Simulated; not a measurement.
# What other settings do to the phonons of Sc3B (built on the sites of a database entry of La3In), part 2 of 2

Aim: a phonon run on Sc3B (built on the sites of a database entry of La3In) at the usual settings, then tests of other inputs against it.

DFT PBEsol, scalar-relativistic, plane waves, PAW.

So far, highest frequency on the path or at a solved wavevector (cm⁻¹): step 3 (response at finite wavevector) 369.

The structure was built from a prototype and need not be the compound's stable phase.

## (4) Test: a smaller cell

The change under test: a smaller cell. A smaller cell should stiffen most modes. Against the base run the input also has a cap on SCF iterations.

input.yaml reads:

```yaml
crystal:
  lattice:
    - [3.8555328036, 0.0, 0.0]
    - [0.0, 3.8555328036, 0.0]
    - [0.0, 0.0, 3.8555328036]
  atoms:
    - { symbol: Sc, position: [0.0, 0.5, 0.5] }
    - { symbol: Sc, position: [0.5, 0.0, 0.5] }
    - { symbol: Sc, position: [0.5, 0.5, 0.0] }
    - { symbol: B, position: [0.0, 0.0, 0.0] }
kpoints:
  mp_grid: { grid: [10, 10, 10] }
hamiltonian:
  xc: pbesol
scf:
  occupations: { method: methfessel_paxton, width: 0.15 }
  max_iter: 90
output:
  eigenvalues: true
phonons:
  method: dfpt
  qmesh: [2, 2, 2]
  temperatures: { t_max: 1000, t_step: 50 }
  qpath:
    path:
      - [[0.0, 0.0, 0.0], [0.0, 0.5, 0.0], [0.5, 0.5, 0.0], [0.0, 0.0, 0.0], [0.5, 0.5, 0.5], [0.0, 0.5, 0.0]]
      - [[0.5, 0.5, 0.5], [0.5, 0.5, 0.0]]
    npoints: 10
```

Started as:

```bash
$ dft run input.yaml --threads 8 --pin off --max-ram 14336MiB --backend cpu --events-out ev --progress --plain --runs-dir out
```

Numbers of over 12 decimals in the logs are rounded to 6 here.

The program printed:

```text
[...]
Crystal: 4 atoms, lattice volume = 57.313 Å³
Basis set: ecut = 420 eV, 1141 PW (Γ), exchange–correlation on 54×54×54 points (8 copies of the dense FFT grid, shifted against one another)
Bands: 22, of which v1, the nominal top of the filled ones, is band 18 counted from 1 (17 counted from 0)
Symmetry: 48 space group operations
k-points: 56 of 1000
[...]
SCF iter   1: F=—  HF=-6485.559449 eV  |F-HF|=—  |Δ(HF+E_count)|=         —  Δρ=5.82e-3  dr2=2.18e-2  ethr=1.77e-3  ⟨swp⟩=4.0  Hψ=9682  notcnv=0
[...]
SCF iter   8: F=-6485.553099 eV  HF=-6485.553099 eV  |F-HF|=9.09e-13  |Δ(HF+E_count)|=  1.27e-11  S|Δr|=    0.00e0  Δρ=5.02e-8  dr2=9.60e-13  ethr=1.00e-12  ⟨swp⟩=7.6  Hψ=5656  notcnv=0
SCF 1 converged in 8 iterations: F = -6485.553099 eV  dr2 = 9.60e-13
[...]
SCF iter   3: F=-6485.553099 eV  HF=-6485.553099 eV  |F-HF|=0.00e0  |Δ(HF+E_count)|=  9.09e-13  S|Δr|=    0.00e0  Δρ=4.43e-8  dr2=7.86e-13  ethr=1.00e-12  ⟨swp⟩=1.0  Hψ=2703  notcnv=0
SCF 2 converged in 3 iterations: F = -6485.553099 eV  dr2 = 7.86e-13
[...]
SCF converged after 8 iterations
[...]
Free energy (F): -6485.553099 eV
[...]
Internal energy: -6485.547607 eV  (E = F + TS)
E sigma→0 (E₀):  -6485.551726 eV
Entropy (-TS):   -0.005492 eV (-1.373 meV/atom)
Fermi energy:    13.726145 eV
[...]
--- Band table (eV; the first three rows and the last of 56) ---
  k-point 0: bands = [... 14 lower, 12.5695, 12.5695, 12.8247, 12.8247, 12.8247, 14.4258, 14.4258, 14.4258, ... 4 higher]
  k-point 1: bands = [... 14 lower, 12.3020, 12.6942, 12.7938, 12.7938, 12.8703, 14.4242, 14.4242, 14.5434, ... 4 higher]
  k-point 2: bands = [... 14 lower, 11.6763, 12.6914, 12.6914, 12.9981, 13.0511, 14.5083, 14.5083, 14.8393, ... 4 higher]
  k-point 55: bands = [... 14 lower, 12.2435, 12.2435, 12.7652, 12.7652, 12.7652, 15.5265, 15.5265, 15.5265, ... 4 higher]
[...]
ASR residual: 6.473e-6 → 0.000e0 eV/Å²; symmetrization residual: 1.180e-6 eV/Å²
  ASR residual per site (eV/Å²): 6.23e-6 6.23e-6 6.23e-6 6.47e-6
[...]
--- Phonons (arbitrary-q DFPT): 4 irreducible q on the 2×2×2 mesh ---
[...]
interpolated dispersion: 62 rows × 12 modes
[...]
```

Run time: 64 s. Hardware: 8 threads of Arm Neoverse V2, shared host; peak memory 1.2 GiB.

The run finished. A setting was moved off its sound value on purpose, so it serves as a test and not as the result.

The fault put into the input: a cell 5 % too short on each side.

## (5) Test: response accuracy low

The change under test: response accuracy low. The key sets when the response loops end.

input.yaml, as its differences from that of step 4:

```diff
@@ -2,5 +2,5 @@
   lattice:
-    - [3.8555328036, 0.0, 0.0]
-    - [0.0, 3.8555328036, 0.0]
-    - [0.0, 0.0, 3.8555328036]
+    - [4.0584555828, 0.0, 0.0]
+    - [0.0, 4.0584555828, 0.0]
+    - [0.0, 0.0, 4.0584555828]
   atoms:
@@ -16,3 +16,2 @@
   occupations: { method: methfessel_paxton, width: 0.15 }
-  max_iter: 90
 output:
@@ -28 +27,2 @@
     npoints: 10
+  response_accuracy: low
```

The program printed:

```text
[...]
Crystal: 4 atoms, lattice volume = 66.847 Å³
Basis set: ecut = 420 eV, 1309 PW (Γ), exchange–correlation on 60×60×60 points (8 copies of the dense FFT grid, shifted against one another)
Bands: 22, of which v1, the nominal top of the filled ones, is band 18 counted from 1 (17 counted from 0)
Symmetry: 48 space group operations
k-points: 56 of 1000
[...]
SCF iter   1: F=—  HF=-6485.977052 eV  |F-HF|=—  |Δ(HF+E_count)|=         —  Δρ=6.09e-3  dr2=3.47e-2  ethr=1.77e-3  ⟨swp⟩=3.9  Hψ=9898  notcnv=0
[...]
SCF iter   8: F=-6485.965860 eV  HF=-6485.965860 eV  |F-HF|=0.00e0  |Δ(HF+E_count)|=  7.19e-11  S|Δr|=    0.00e0  Δρ=1.03e-7  dr2=4.91e-12  ethr=1.00e-12  ⟨swp⟩=5.9  Hψ=6490  notcnv=0
SCF 1 converged in 8 iterations: F = -6485.965860 eV  dr2 = 4.91e-12
[...]
SCF iter   3: F=-6485.965860 eV  HF=-6485.965860 eV  |F-HF|=9.09e-13  |Δ(HF+E_count)|=  9.09e-13  S|Δr|=    0.00e0  Δρ=7.14e-8  dr2=4.26e-12  ethr=1.00e-12  ⟨swp⟩=2.0  Hψ=1837  notcnv=0
SCF 2 converged in 3 iterations: F = -6485.965860 eV  dr2 = 4.26e-12
[...]
SCF converged after 8 iterations
[...]
Free energy (F): -6485.965860 eV
[...]
Internal energy: -6485.961610 eV  (E = F + TS)
E sigma→0 (E₀):  -6485.964797 eV
Entropy (-TS):   -0.004250 eV (-1.063 meV/atom)
Fermi energy:    11.575212 eV
[...]
--- Band table (eV; the first three rows and the last of 56) ---
  k-point 0: bands = [... 14 lower, 10.6359, 10.6359, 10.9213, 10.9213, 10.9213, 12.0238, 12.0238, 12.0238, ... 4 higher]
  k-point 1: bands = [... 14 lower, 10.3379, 10.7404, 10.8689, 10.8689, 10.9601, 12.0541, 12.0541, 12.1699, ... 4 higher]
  k-point 2: bands = [... 14 lower, 9.7362, 10.7297, 10.7297, 11.0400, 11.0688, 12.1794, 12.1794, 12.4797, ... 4 higher]
  k-point 55: bands = [... 14 lower, 10.1228, 10.1228, 10.4688, 10.4688, 10.4688, 12.9906, 13.1911, 13.1911, ... 4 higher]
[...]
ASR residual: 7.501e-5 → 0.000e0 eV/Å²; symmetrization residual: 2.993e-5 eV/Å²
  ASR residual per site (eV/Å²): 7.50e-5 7.50e-5 7.50e-5 7.19e-5
[...]
--- Phonons (arbitrary-q DFPT): 4 irreducible q on the 2×2×2 mesh ---
[...]
interpolated dispersion: 62 rows × 12 modes
[...]
```

Elapsed: 71 s, on 8 threads; peak memory 1.3 GiB; 8.8 min of CPU time.

This step gave:

```yaml
sum_rule_residual_before_enforcement: 7.50e-5 eV/Å²
lowest_frequency_on_the_path: -90.75 cm⁻¹
lowest_mode_on_the_q_mesh_acoustic_modes_at_gamma_apart: -90.75 cm⁻¹
```

Frequencies (cm⁻¹) solved at each irreducible wavevector; negative means imaginary. Frequencies by wavevector, by row:

```tsv
q in reciprocal lattice units	star	mode 1	mode 2	mode 3	mode 4	mode 10	mode 11	mode 12
0 0 0	1	0	0	0	137.2	333.9	333.9	333.9
0 0 -0.5	3	-90.8	82.9	82.9	131.7	235.4	235.4	278.5
0 -0.5 -0.5	3	-80.6	114.5	114.5	132.9	271.2	271.2	295.5
-0.5 -0.5 -0.5	1	-78.9	-78.9	-78.9	133.7	311.8	311.8	368.9
```

Patterns of degenerate modes are one choice out of their space. The modes at Γ (shares of kinetic energy by element, %):

```tsv
mode	frequency (cm⁻¹)	symmetry	Sc %	B %
1	0.0	acoustic	93	7
2	0.0	acoustic	93	7
3	0.0	acoustic	93	7
4	137.2	T2u	100	0
5	137.2	T2u	100	0
6	137.2	T2u	100	0
7	151.4	T1u	19	81
8	151.4	T1u	19	81
9	151.4	T1u	19	81
10	333.9	T1u	89	11
11	333.9	T1u	89	11
12	333.9	T1u	89	11
```

With response accuracy low the modes on the same q mesh, paired by rank, move by less than 0.1 cm⁻¹.

## (6) Results

```yaml
highest_optical_mode_at_the_zone_centre_no_lo_to_term_base: 334 cm⁻¹
lowest_optical_zone_centre_mode_base: 137 cm⁻¹
highest_optical_mode_at_the_zone_centre_no_lo_to_term_response_accuracy_low: 334 cm⁻¹
lowest_optical_zone_centre_mode_response_accuracy_low: 137 cm⁻¹
```

In words: Of the tests that ran, the largest move (136.7 cm⁻¹) comes with a smaller cell. With a smaller cell the modes on the same q mesh, paired by rank, move by up to 136.7 cm⁻¹, and the result is not to be trusted. With response accuracy low the modes on the same q mesh, paired by rank, move by less than 0.1 cm⁻¹. The base run itself has imaginary modes: it ran to its end, but the structure is not a minimum. The q mesh stands for a supercell only 8.1 Å across, so branches between the solved wavevectors are rough. With no gap, or one that is small against the smearing, the frequencies hang on the k mesh and the smearing, most of all near Kohn anomalies. The starting cell was built on a prototype and not taken from a measurement, so the phase need not exist. These are harmonic frequencies at zero temperature: anharmonic shifts, linewidths and thermal expansion are left out.

[Logs are printed without paths, hosts, clocks, repeated set-up lines and the standing remarks that a program may print on its own settings, such as how far it seeks lower states.]

[Hosts, paths, dates, database ids (printed as entryN), source tags and the programs' standing remarks are cut or masked in the printed files.]
